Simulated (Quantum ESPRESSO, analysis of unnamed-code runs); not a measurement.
# Vibrations at Mg_Al-H in AlN (P6_3mc) from displaced atoms (Quantum ESPRESSO)

Aim: the highest vibrational modes at Mg_Al-H in AlN (P6_3mc), charge 0, from forces under small displacements. Model: a cell of 96 host atoms with 1 Mg put on a site of the host and 1 H added.

Main program and level: Quantum ESPRESSO 7.5; Quantum ESPRESSO plane-wave DFT, LDA, GBRV 1.5 LDA potentials; relaxation and finite-displacement force constants of a defect supercell.

### 1. Starting point

The cell holds 97 atoms: 47 Al, 48 N, 1 Mg and 1 H. Cell: a = 10.713 Å, b = 10.713 Å, c = 9.905 Å, α = 90.0°, β = 90.0°, γ = 120.0°. It derives from AlN. Nearest the centre at fractional (0.500, 0.667, 0.440): N82 at 0.03 Å, H97 at 1.04 Å, Mg77 at 1.87 Å, Al76 at 1.87 Å, Al30 at 1.87 Å, Al73 at 1.89 Å, N79 at 3.01 Å, N84 at 3.04 Å.

The host's cell was relaxed beforehand at this level; the supercell's shortest repeat is 9.9 Å, and it is sampled at the zone centre.

### 2. Relaxation

Harmonic modes want a structure without forces; the start is slightly displaced and has no symmetry.

File pw.in:

```
&CONTROL
  calculation = 'relax'
  prefix = 'pwscf'
  outdir = './tmp'
  pseudo_dir = './pseudo'
  tprnfor = .true.
  disk_io = 'low'
  nstep = 90
  forc_conv_thr = 0.00047
  etot_conv_thr = 0.0001
/
&SYSTEM
  ibrav = 0
  nat = 97
  ntyp = 4
  ecutwfc = 45
  ecutrho = 360
  nbnd = 204
  occupations = 'smearing'
  smearing = 'fd'
  degauss = 0.00073499
  nosym = .true.
/
&ELECTRONS
  conv_thr = 1d-07
  electron_maxstep = 100
  mixing_beta = 0.5
/
&IONS
  ion_dynamics = 'bfgs'
/
ATOMIC_SPECIES
Al    26.9815 al_lda_v1.uspp.F.UPF
N     14.0070 n_lda_v1.2.uspp.F.UPF
Mg    24.3050 mg_lda_v1.4.uspp.F.UPF
H      1.0080 h_lda_v1.4.uspp.F.UPF
CELL_PARAMETERS angstrom
   9.2778837967    5.3565885937    0.0000000000
  -9.2778837967    5.3565885937    0.0000000000
   0.0000000000    0.0000000000    9.9051651020
ATOMIC_POSITIONS crystal
Al     0.0004192815    0.1670839576    0.2496351119
Al     0.1653101304    0.0000833247    0.2485485444
Al     0.3352584474    0.3351612086    0.2493048771
[... 8 atom lines left out ...]
N      0.3341649021    0.3354725864    0.4397226435
[... 13 atom lines left out ...]
Al     0.1667658166    0.4989845560    0.2494920986
Al     0.3352642438    0.8356687450    0.2494020712
[... 1 atom line left out ...]
Al     0.1649473318    0.6652662924    0.5000311965
Al     0.3346075016    0.5019913290    0.5010376562
[... 1 atom line left out ...]
N      0.1675096181    0.6658085966    0.1918290090
N      0.3327752111    0.5015289285    0.1883890060
[... 1 atom line left out ...]
N      0.1699422671    0.5030103668    0.4396860133
N      0.3331165489    0.8341253067    0.4416921432
[... 7 atom lines left out ...]
N      0.1660945761    0.6648711223    0.6921252313
N      0.3312873994    0.4977423526    0.6928372199
[... 4 atom lines left out ...]
Al     0.6678945365    0.0014769889    0.2500704340
[... 1 atom line left out ...]
Al     0.4994810060    0.3328014731    0.4995944543
[... 1 atom line left out ...]
Al     0.8313148419   -0.0009332749    0.5005594782
[... 2 atom lines left out ...]
N      0.8334144108    0.0001189820    0.1898062858
[... 1 atom line left out ...]
N      0.6640680574   -0.0008068325    0.4429680208
[... 2 atom lines left out ...]
Al     0.6662106017    0.0000319772    0.7500839072
[... 4 atom lines left out ...]
N      0.5017528722    0.3358228261    0.6890577648
[... 5 atom lines left out ...]
Al     0.4998552534    0.6669193201    0.2487471241
Al     0.6652098562    0.5009901269    0.2485787375
Al     0.8327128125    0.8353699060    0.2499572760
Al     0.4989434709    0.8316195517    0.4990521053
Mg     0.6646176392    0.6662328417    0.5003445624
[... 1 atom line left out ...]
N      0.4996869811    0.8297461411    0.1922901624
N      0.6665746833    0.6667193644    0.1887499394
[... 1 atom line left out ...]
N      0.4996584768    0.6661940973    0.4426939787
N      0.6635684081    0.4969364555    0.4398974949
N      0.8271893246    0.8303723708    0.4401427566
Al     0.5011439898    0.6656546246    0.7482745977
Al     0.6674892516    0.5023434580    0.7502889594
Al     0.8332972804    0.8332196761    0.7501084076
[... 3 atom lines left out ...]
N      0.4981393561    0.8314845876    0.6935532447
N      0.6671981371    0.6648370291    0.6921142220
[... 4 atom lines left out ...]
H      0.4082488932    0.6665695891    0.4046207763
K_POINTS gamma
```

The run is started by

```console
$ OMP_NUM_THREADS=1 mpirun -n 4 pw.x -in pw.in > pw.out
```

Log:

```text
[shortened: banners, details of potentials and solvers, and blank lines are left out]
     gamma-point specific algorithms are used
     one sub-group per band group will be used
     scalapack distributed-memory algorithm (size of sub-group:  2*  2 procs)
     bravais-lattice index     =            0
     lattice parameter (alat)  =      20.2450  a.u.
     unit-cell volume          =    6643.9375 (a.u.)^3
     number of atoms/cell      =           97
     number of atomic types    =            4
     number of electrons       =       392.00
     number of Kohn-Sham states=          204
     kinetic-energy cutoff     =      45.0000  Ry
     charge density cutoff     =     360.0000  Ry
     scf convergence threshold =      1.0E-07
     mixing beta               =       0.5000
     number of iterations used =            8  plain     mixing
     energy convergence thresh.=      1.0E-04
     force convergence thresh. =      4.7E-04
     Exchange-correlation=  SLA  PZ   NOGX NOGC
                           (   1   1   0   0   0   0   0)
     nstep                     =           90
     crystal axes: (cart. coord. in units of alat)
               a(1) = (   0.866025   0.500000   0.000000 )
               a(2) = (  -0.866025   0.500000   0.000000 )
               a(3) = (   0.000000   0.000000   0.924578 )
     PseudoPot. # 1 for Al read from file:
     al_lda_v1.uspp.F.UPF
     Pseudo is Ultrasoft + core correction, Zval =  3.0
[...]
PseudoPot. # 2 for N  read from file:
     n_lda_v1.2.uspp.F.UPF
     Pseudo is Ultrasoft + core correction, Zval =  5.0
     PseudoPot. # 3 for Mg read from file:
     mg_lda_v1.4.uspp.F.UPF
     Pseudo is Ultrasoft, Zval = 10.0
[...]
PseudoPot. # 4 for H  read from file:
     h_lda_v1.4.uspp.F.UPF
     Pseudo is Ultrasoft, Zval =  1.0
     atomic species   valence    mass     pseudopotential
     Al                3.00    26.98150     Al( 1.00)
     N                 5.00    14.00700     N ( 1.00)
     Mg               10.00    24.30500     Mg( 1.00)
     H                 1.00     1.00800     H ( 1.00)
     No symmetry found
     site n.     atom                  positions (alat units)
         1        Al     tau(   1) = (  -0.1443358   0.0837516   0.2308071  )
         2        Al     tau(   2) = (   0.1430906   0.0826967   0.2298024  )
         3        Al     tau(   3) = (   0.0000842   0.3352098   0.2305017  )
         4        Al     tau(   4) = (  -0.2895439   0.1673525   0.4628335  )
[...]
number of k points=     1  Fermi-Dirac smearing, width (Ry)=  0.0007
                       cart. coord. in units 2pi/alat
        k(    1) = (   0.0000000   0.0000000   0.0000000), wk =   2.0000000
     Dense  grid:   383151 G-vectors     FFT dimensions: ( 125, 125, 120)
     Smooth grid:   135484 G-vectors     FFT dimensions: (  90,  90,  80)
     starting charge     391.5964, renormalised to     392.0000
     Self-consistent Calculation
     iteration #  1     ecut=    45.00 Ry     beta= 0.50
     total energy              =   -1407.23598775 Ry
     estimated scf accuracy    <      29.77504244 Ry
     iteration #  2     ecut=    45.00 Ry     beta= 0.50
     total energy              =   -1416.06728412 Ry
     estimated scf accuracy    <       3.18667922 Ry
     iteration #  3     ecut=    45.00 Ry     beta= 0.50
     total energy              =   -1416.22506465 Ry
     estimated scf accuracy    <       0.31663733 Ry
[...]
c_bands:  1 eigenvalues not converged
[...]
[... 101 further cycles ...]
[...]
estimated scf accuracy    <       0.00000009 Ry
     iteration #  4     ecut=    45.00 Ry     beta= 0.50
     total energy              =   -1416.48421981 Ry
     estimated scf accuracy    <          8.1E-09 Ry
     iteration #  5     ecut=    45.00 Ry     beta= 0.50
     total energy              =   -1416.48421981 Ry
     estimated scf accuracy    <          1.5E-09 Ry
     iteration #  6     ecut=    45.00 Ry     beta= 0.50
     End of self-consistent calculation
          k = 0.0000 0.0000 0.0000 ( 16976 PWs)   bands (ev):
   -64.7432 -32.2394 -32.1901 -32.1825  -8.8145  -8.0094  -7.2306  -7.1977
    -7.1970  -7.1333  -7.1282  -7.0547  -6.9884  -6.8428  -6.4305  -6.4143
    -6.4082  -6.3722  -6.3718  -6.3476  -6.3439  -6.2988  -6.2659  -6.2543
    -6.2045  -6.0993  -6.0301  -5.9681  -5.8979  -5.7593  -5.6667  -5.6415
[...]
the Fermi energy is     7.5909 ev
!    total energy              =   -1416.48421981 Ry
     estimated scf accuracy    <          7.7E-11 Ry
     smearing contrib. (-TS)   =       0.00000000 Ry
     internal energy E=F+TS    =   -1416.48421981 Ry
     The total energy is F=E-TS. E is the sum of the following terms:
     one-electron contribution =    -165.92252776 Ry
     hartree contribution      =     327.99936676 Ry
     xc contribution           =    -483.97172044 Ry
     ewald contribution        =   -1094.58933837 Ry
     convergence has been achieved in   6 iterations
     Forces acting on atoms (cartesian axes, Ry/au):
     atom    1 type  1   force =     0.00009002    0.00003435    0.00011471
     atom    2 type  1   force =    -0.00008427    0.00001588   -0.00003947
     atom    3 type  1   force =    -0.00001351   -0.00007912   -0.00015594
     atom    4 type  1   force =    -0.00007466    0.00006809   -0.00022617
[...]
Total force =     0.001752     Total SCF correction =     0.000020
     Energy error            =      6.9E-06 Ry
     Gradient error          =      5.4E-04 Ry/Bohr
     number of scf cycles    =  17
     number of bfgs steps    =  16
     energy             old  =   -1416.4842129227 Ry
     energy             new  =   -1416.4842198114 Ry
     CASE: energy            _new < energy            _old
     new trust radius        =       0.0022475332 bohr
     new conv_thr            =       0.0000000010 Ry
ATOMIC_POSITIONS (crystal)
Al               0.0001389220        0.1666860814        0.2502902462
Al               0.1666103841       -0.0003511692        0.2501384281
Al               0.3335668026        0.3324551643        0.2497473568
Al              -0.0002551087        0.3337640196        0.5004483713
[...]
Self-consistent Calculation
     iteration #  1     ecut=    45.00 Ry     beta= 0.50
     total energy              =   -1416.48422286 Ry
     estimated scf accuracy    <       0.00000270 Ry
     iteration #  2     ecut=    45.00 Ry     beta= 0.50
     total energy              =   -1416.48422322 Ry
     estimated scf accuracy    <       0.00000029 Ry
     iteration #  3     ecut=    45.00 Ry     beta= 0.50
     total energy              =   -1416.48422327 Ry
     estimated scf accuracy    <       0.00000005 Ry
     iteration #  4     ecut=    45.00 Ry     beta= 0.50
     total energy              =   -1416.48422333 Ry
     estimated scf accuracy    <          4.8E-09 Ry
     iteration #  5     ecut=    45.00 Ry     beta= 0.50
     End of self-consistent calculation
          k = 0.0000 0.0000 0.0000 ( 16976 PWs)   bands (ev):
   -64.7430 -32.2392 -32.1898 -32.1822  -8.8152  -8.0095  -7.2304  -7.1977
    -7.1967  -7.1334  -7.1282  -7.0548  -6.9883  -6.8429  -6.4305  -6.4143
    -6.4082  -6.3722  -6.3721  -6.3475  -6.3440  -6.2988  -6.2660  -6.2543
    -6.2044  -6.0989  -6.0302  -5.9681  -5.8978  -5.7596  -5.6668  -5.6416
[...]
the Fermi energy is     7.5910 ev
!    total energy              =   -1416.48422333 Ry
     estimated scf accuracy    <          9.0E-10 Ry
     smearing contrib. (-TS)   =       0.00000000 Ry
     internal energy E=F+TS    =   -1416.48422333 Ry
     The total energy is F=E-TS. E is the sum of the following terms:
     one-electron contribution =    -165.92351599 Ry
     hartree contribution      =     327.99997794 Ry
     xc contribution           =    -483.97184776 Ry
     ewald contribution        =   -1094.58883752 Ry
     convergence has been achieved in   5 iterations
     Forces acting on atoms (cartesian axes, Ry/au):
     atom    1 type  1   force =     0.00003682    0.00003435    0.00013893
     atom    2 type  1   force =    -0.00008571   -0.00003247   -0.00004882
     atom    3 type  1   force =    -0.00000991   -0.00003806   -0.00004297
     atom    4 type  1   force =    -0.00002684    0.00000366   -0.00017750
[...]
Total force =     0.001265     Total SCF correction =     0.000043
     Energy error            =      3.5E-06 Ry
     Gradient error          =      3.5E-04 Ry/Bohr
     bfgs converged in  18 scf cycles and  17 bfgs steps
     (criteria: energy <  1.0E-04 Ry, force <  4.7E-04 Ry/Bohr)
     End of BFGS Geometry Optimization
     Final energy             =   -1416.4842233297 Ry
Begin final coordinates
ATOMIC_POSITIONS (crystal)
Al               0.0001389220        0.1666860814        0.2502902462
Al               0.1666103841       -0.0003511692        0.2501384281
Al               0.3335668026        0.3324551643        0.2497473568
Al              -0.0002551087        0.3337640196        0.5004483713
[...]
End final coordinates
   JOB DONE.
```

The job ended after 11 min (4 MPI ranks of Arm Neoverse V1, shared host; peak memory 1.9 GiB).

The steps of the relaxation:

| step | energy less that of the first step (eV) |
| --- | --- |
| 0 | 0.0000 |
| 1 | -1.5746 |
| 2 | -1.9722 |
| 3 | -2.1390 |
| 4 | -2.2377 |
| 5 | -2.2839 |
| 6 | -2.3022 |
| 7 | -2.3139 |
| 8 | -2.3203 |
| 9 | -2.3242 |
| 10 | -2.3265 |
| 11 | -2.3280 |
| 12 | -2.3288 |
| 13 | -2.3292 |
| 14 | -2.3294 |
| 15 | -2.3295 |
| 16 | -2.3296 |
| 17 | -2.3296 |

The atoms that moved most (Å):

| atom | dx | dy | dz | length |
| --- | --- | --- | --- | --- |
| H97 | -0.241 | -0.140 | -0.044 | 0.282 |
| N82 | -0.220 | -0.122 | -0.115 | 0.277 |
| N84 | 0.013 | 0.154 | -0.034 | 0.158 |
| Al76 | -0.079 | 0.099 | 0.072 | 0.146 |
| Al30 | 0.043 | -0.123 | 0.053 | 0.141 |
| Al73 | 0.023 | 0.011 | -0.130 | 0.132 |
| N92 | -0.046 | -0.006 | 0.087 | 0.099 |
| N83 | 0.083 | -0.034 | -0.032 | 0.095 |

From the first step to the last the energy fell by 2.330 eV, and the largest move was 0.28 Å (H97).

### 3. Displaced atoms

Forces at +u and −u give one row of force constants by a central difference; the threshold is tighter, since small differences of forces are read.

4 atoms, the light atom and those nearest to it (Al30, Al76, N82 and H97) are moved by ±0.015 Å along x, y and z, one at a time: 24 runs. The first:

File pw.in:

```
&CONTROL
  calculation = 'scf'
  prefix = 'pwscf'
  outdir = './tmp'
  pseudo_dir = './pseudo'
  tprnfor = .true.
  disk_io = 'low'
/
&SYSTEM
  ibrav = 0
  nat = 97
  ntyp = 4
  ecutwfc = 45
  ecutrho = 360
  nbnd = 204
  occupations = 'smearing'
  smearing = 'fd'
  degauss = 0.00073499
  nosym = .true.
/
&ELECTRONS
  conv_thr = 2d-09
  electron_maxstep = 100
  mixing_beta = 0.5
  startingpot = 'file'
  startingwfc = 'file'
/
ATOMIC_SPECIES
Al    26.9815 al_lda_v1.uspp.F.UPF
N     14.0070 n_lda_v1.2.uspp.F.UPF
Mg    24.3050 mg_lda_v1.4.uspp.F.UPF
H      1.0080 h_lda_v1.4.uspp.F.UPF
CELL_PARAMETERS angstrom
   9.2778837967    5.3565885937    0.0000000000
  -9.2778837967    5.3565885937    0.0000000000
   0.0000000000    0.0000000000    9.9051651020
ATOMIC_POSITIONS crystal
Al     0.0001389220    0.1666860814    0.2502902462
Al     0.1666103841   -0.0003511692    0.2501384281
[... 27 atom lines left out ...]
Al     0.3262732028    0.4873834805    0.5064030699
[... 42 atom lines left out ...]
Al     0.5021650923    0.6667089934    0.2356670348
[... 2 atom lines left out ...]
Al     0.5039117050    0.8451417464    0.5063669364
Mg     0.6645413665    0.6666738629    0.4964965026
[... 4 atom lines left out ...]
N      0.4764223420    0.6666725945    0.4310766214
[... 14 atom lines left out ...]
H      0.3822174307    0.6665572966    0.4001637459
K_POINTS gamma
```

Log:

```text
[shortened: banners, details of potentials and solvers, and blank lines are left out]
[banner, memory and clock lines left out]
     gamma-point specific algorithms are used
     one sub-group per band group will be used
     bravais-lattice index     =            0
     lattice parameter (alat)  =      20.2450  a.u.
     unit-cell volume          =    6643.9375 (a.u.)^3
     number of atoms/cell      =           97
     number of atomic types    =            4
     number of electrons       =       392.00
     number of Kohn-Sham states=          204
     kinetic-energy cutoff     =      45.0000  Ry
     charge density cutoff     =     360.0000  Ry
     scf convergence threshold =      2.0E-09
     mixing beta               =       0.5000
     number of iterations used =            8  plain     mixing
     Exchange-correlation=  SLA  PZ   NOGX NOGC
                           (   1   1   0   0   0   0   0)
     crystal axes: (cart. coord. in units of alat)
[...]
The initial density is read from file :
     ./tmp/pwscf.save/charge-density
     Self-consistent Calculation
     iteration #  1     ecut=    45.00 Ry     beta= 0.50
     total energy              =   -1416.48369615 Ry
     estimated scf accuracy    <       0.00093087 Ry
     iteration #  2     ecut=    45.00 Ry     beta= 0.50
[...]
total energy              =   -1416.48401564 Ry
     estimated scf accuracy    <          3.2E-09 Ry
     iteration #  9     ecut=    45.00 Ry     beta= 0.50
[...]
k = 0.0000 0.0000 0.0000 ( 16976 PWs)   bands (ev):
   -64.7449 -32.2411 -32.1917 -32.1843  -8.8011  -8.0084  -7.2299  -7.1995
[...]
the Fermi energy is     7.5897 ev
!    total energy              =   -1416.48401564 Ry
     estimated scf accuracy    <          6.4E-10 Ry
[...]
convergence has been achieved in   9 iterations
     Forces acting on atoms (cartesian axes, Ry/au):
     atom    1 type  1   force =    -0.00019522    0.00002582    0.00013525
[...]
Total force =     0.017115     Total SCF correction =     0.000040
```

Run time: 49 s. Hardware: 4 MPI ranks; peak memory 1.6 GiB; 3.2 min of CPU time.

Force on H97 when it is itself moved (eV/Å):

| move | Fx | Fy | Fz |
| --- | --- | --- | --- |
| −x | 0.3383 | 0.1672 | 0.1201 |
| +x | -0.3715 | -0.1871 | -0.1149 |
| −y | 0.1691 | 0.1514 | 0.0746 |
| +y | -0.1845 | -0.1510 | -0.0609 |
| −z | 0.1139 | 0.0680 | 0.1066 |
| +z | -0.1205 | -0.0675 | -0.0846 |

The 24 runs took 17 min together.

### 4. The modes

The force constants among the moved atoms are symmetrised, corrected on the diagonal by the sum over all atoms, weighted by the masses and diagonalised.

Frequencies (cm⁻¹): 325, 417, 436, 440, 484, 492, 520, 592, 635, 967, 970, 3104.

The highest, neighbours within 1.3 cm⁻¹ together:

| mode (cm⁻¹) | modes | mostly on | share |
| --- | --- | --- | --- |
| 3104 | 1 | H97 | 0.94 |
| 970 | 1 | H97 | 0.93 |
| 967 | 1 | H97 | 0.95 |
| 635 | 1 | N82 | 0.81 |
| 592 | 1 | N82 | 0.73 |
| 520 | 1 | N82 and 2 Al | 0.95 |
| 492 | 1 | 2 Al atoms | 0.82 |
| 484 | 1 | 2 Al atoms | 0.98 |

With one mass changed (modes that lie mostly on that atom and can be followed):

| atom | new mass (u) | mode (cm⁻¹) | with the new mass (cm⁻¹) | old over new |
| --- | --- | --- | --- | --- |
| H97 | 2.014 | 3104 | 2266 | 1.370 |
| H97 | 2.014 | 970 | 718 | 1.352 |
| H97 | 2.014 | 967 | 706 | 1.369 |

### 5. Summary of results

```yaml
atoms_displaced: 4
highest_modes: 3104, 970, 967, 635 cm⁻¹
highest_mode_lies_on: H97, share 0.94
```

What this shows: The highest mode lies at 3104 cm⁻¹, with a share of 0.94 on H97. In the relaxed cell the nearest neighbours of H97 are N82 at 1.05 Å, Al30 at 1.99 Å and Al76 at 1.99 Å. A mass of 2.01 u on H97 moves the 3104 cm⁻¹ mode to 2266 cm⁻¹, a ratio of 1.370 against 1.414 for the atom alone on a fixed wall. The host's spectrum isn't part of this session; modes inside it are discrete here only because the other atoms are held. The runs told in this session's steps took 28 min of wall time together, on 4 MPI ranks. Limits: harmonic modes at zero temperature, one cell at the zone centre, and LDA's own bond lengths, which move frequencies by a few per cent; hydrogen in a bridge or a short hydrogen bond is strongly anharmonic, and modes on the outer displaced atoms depend on the cut.

[Logs are printed without paths, hosts, clocks, repeated set-up lines and the standing remarks that a program may print on its own settings, such as how far it seeks lower states.]

[Hosts, paths, dates, database ids (printed as entryN), source tags and the programs' standing remarks are cut or masked in the printed files.]
